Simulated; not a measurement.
# Puckered SnS bilayer (AB) in a perpendicular field, part 2 of 2

Wanted: the out-of-plane response of the puckered SnS bilayer (AB). A positive field points along +c.

Plane-wave DFT, PBE-D3(BJ), built-in PAW.

So far. Step 10 (Single point, field 0.3 V/Å): The dipole is 0.299 e·Å, and the gap 1.119 eV. Step 11 (Atoms held, field -0.3 V/Å): The dipole is -0.299 e·Å, and the gap 1.119 eV.

### Step 12. Atoms held, field 0.4 V/Å

Input file input.yaml:

```yaml
crystal:
  lattice:
    - [4.1783794672, 0.0, 0.0]
    - [0.0, 4.0418279407, 0.0]
    - [0.0, 0.0, 26.5380209556]
  atoms:
    - { symbol: Sn, position: [0.0292678552, 0.0, 0.339136065] }
    - { symbol: S, position: [0.4669855454, 0.5, 0.3511173414] }
    - { symbol: S, position: [0.9677864851, 0.0, 0.4363862852] }
    - { symbol: Sn, position: [0.5359601143, 0.5, 0.4485183271] }
    - { symbol: Sn, position: [0.0359601143, 0.5, 0.5514816729] }
    - { symbol: S, position: [0.4677864851, 0.0, 0.5636137148] }
    - { symbol: S, position: [0.9669855454, 0.5, 0.6488826586] }
    - { symbol: Sn, position: [0.5292678552, 0.0, 0.660863935] }
kpoints:
  mp_grid: { grid: [10, 12, 1] }
  band_path:
    path:
      - [0, 0, 0]
      - [0.5, 0, 0]
      - [0.5, 0.5, 0]
      - [0, 0, 0]
      - [0, 0.5, 0]
      - [0.5, 0.5, 0]
    npoints: 16
hamiltonian:
  xc: pbe
  dispersion: d3bj
scf:
  occupations: { method: fermi_dirac, width: 0.02585 }
  convergence: { dr2_threshold: 1.0e-10 }
efield:
  axis: 3
  dipole_correction: true
  ramp_position: 0.928
  ramp_width: 0.1439
  amplitude: 0.4
output:
  write_potential: true
  write_density: true
  volumetric_format: npy
```

On the command line:

```console
$ dft run input.yaml --threads 4 --pin off --max-ram 8192MiB --backend cpu --events-out ev --progress --plain --runs-dir out
```

Elapsed: 36 s, on 4 threads of Intel Xeon Platinum 8488C (Sapphire Rapids), shared host; peak memory 1.4 GiB; 2.3 min of CPU time.

The dipole is 0.399 e·Å, and the gap 1.095 eV.

### Step 13. Single point, field -0.4 V/Å

input.yaml: that of step 12 with these lines changed.

```diff
@@ -36,3 +36,3 @@
   ramp_width: 0.1439
-  amplitude: 0.4
+  amplitude: -0.4
 output:
```

Run time: 38 s. Hardware: 4 threads; peak memory 1.4 GiB.

The dipole is -0.399 e·Å, and the gap 1.095 eV.

### Step 14. Response, atoms held

This step: plane-wave DFT, PBE-D3(BJ), built-in PAW; response to a field along the normal, atoms held.

The dipoles give the slope, and the difference of two potentials shows where the field is screened.

Numbers from this step:

```
equivalent conductor thickness p/(ε₀AE) : 10.69 Å
distance between the outer atoms        : 8.538 Å
```

Dipole of the cell against applied field:

```csv
applied field (V/Å),dipole of the cell (e·Å)
-0.400,-0.399
-0.300,-0.299
-0.200,-0.200
-0.100,-0.0998
-0.050,-0.0499
0.000,4.2e-7
0.050,0.0499
0.100,0.0998
0.200,0.200
0.300,0.299
0.400,0.399
```

Local field over the applied field, running mean. From the potentials at -0.05 and 0.05 V/Å; running mean over 2.8 Å. Table of local field over applied field by z:

z (Å), local field over applied field and a bar:
```
      4.5      0.997 ##############################
      5.0      0.990 ##############################
      5.5      0.975 #############################
      6.0      0.936 ############################
      6.5      0.856 ##########################
      7.0      0.720 #####################
      7.5      0.552 ################
      8.0      0.387 ###########
      8.5      0.247 ######
      9.0      0.131 ##
      9.5      0.067 
     10.0      0.058 
     10.5      0.061 
     11.0      0.054 
     11.5      0.056 
     12.0      0.080 #
     12.5      0.094 #
     13.0      0.088 #
     13.5      0.088 #
     14.0      0.094 #
     14.5      0.082 #
     15.0      0.058 
     15.5      0.053 
     16.0      0.061 
     16.5      0.059 
     17.0      0.064 
     17.5      0.125 ##
     18.0      0.237 ######
     18.5      0.376 ##########
     19.0      0.539 ###############
     19.5      0.708 #####################
     20.0      0.847 #########################
     20.5      0.932 ############################
     21.0      0.973 #############################
     21.5      0.990 ##############################
     22.0      0.996 ##############################
```

The induced electron density oscillates, so the rows of the table below give means over windows of 1 Å about each position, cut where the curve ends. Its maxima inside the range that stand out by 2 % of the span (Å: e/Å³ per V/Å): 8.0: 0.00372, 10.0: 6.1e-4, 11.5: 0.00107, 13.9: 0.00134, 15.6: 5.7e-4, 17.2: 0.00105. Its minima: 9.3: -0.00105, 10.9: -5.7e-4, 12.7: -0.00134, 15.0: -0.00107, 16.5: -6.1e-4, 18.6: -0.00372.

Electrons, planar mean, per unit field. Table of induced electron density by z; means over each step:

z (Å), induced electron density (e/Å³ per V/Å) and a bar from the least value:
```
        5    0.00004 ###############
        6    0.00031 ################
        7    0.00165 #######################
        8    0.00315 ##############################
        9   -0.00007 ##############
       10    0.00018 ###############
       11   -0.00006 ##############
       12   -0.00004 ##############
       13   -0.00062 ###########
       14    0.00098 ###################
       15   -0.00050 ############
       16    0.00011 ###############
       17    0.00032 ################
       18   -0.00159 #######
       19   -0.00293 
       20   -0.00081 ##########
       21   -0.00013 ##############
       22   -0.00002 ##############
```

The smaller of the gaps on the path and on the k-mesh, counted as 0 under 0.03 eV. Table of gap by applied field:

| applied field (V/Å) | gap (eV) |
| --- | --- |
| -0.400 | 1.09 |
| -0.300 | 1.12 |
| -0.200 | 1.14 |
| -0.100 | 1.15 |
| -0.050 | 1.15 |
| 0.000 | 1.15 |
| 0.050 | 1.15 |
| 0.100 | 1.15 |
| 0.200 | 1.14 |
| 0.300 | 1.12 |
| 0.400 | 1.09 |

By hand: between -0.05 and 0.05 V/Å the dipole changes by 0.09974 e·Å, a slope of 0.9974 e·Å²/V. A perfect conductor of thickness t has p = ε₀AEt, so t = 180.95 × 0.9974 / 16.888 = 10.69 Å (e/ε₀ = 180.95 V·Å, A in Å²).

The induced dipole is that of a conductor 10.69 Å thick.

### Step 15. Outcome

- gap without field: 1.15 eV
- ionisation energy, upper face: 4.44 eV
- electron affinity, upper face: 3.29 eV
- equivalent conductor thickness, atoms held: 10.7 Å

In words: The induced dipole equals that of a perfect conductor 10.69 Å thick, while the outer atoms lie 8.54 Å apart; an out-of-plane ε follows only once a thickness t is chosen, by 1 − 1/ε = 10.69 Å / t. The gap goes from 1.15 eV to 1.09 eV at -0.4 V/Å. With the field reversed the gap is 1.09 eV at 0.4 V/Å. Semilocal functionals give gaps that are too small, and excitons are not included. Spin-orbit coupling is left out, which matters for the bands of elements this heavy.

[Logs are printed without paths, hosts, clocks, repeated set-up lines and the standing remarks that a program may print on its own settings, such as how far it seeks lower states.]

[Hosts, paths, dates, database ids (printed as entryN), source tags and the programs' standing remarks are cut or masked in the printed files.]

[Maps of the electrostatic potential energy from the program leave out the sawtooth potential of an applied field or a dipole correction, so their vacuum need not be flat; planar profiles and work functions include it.]
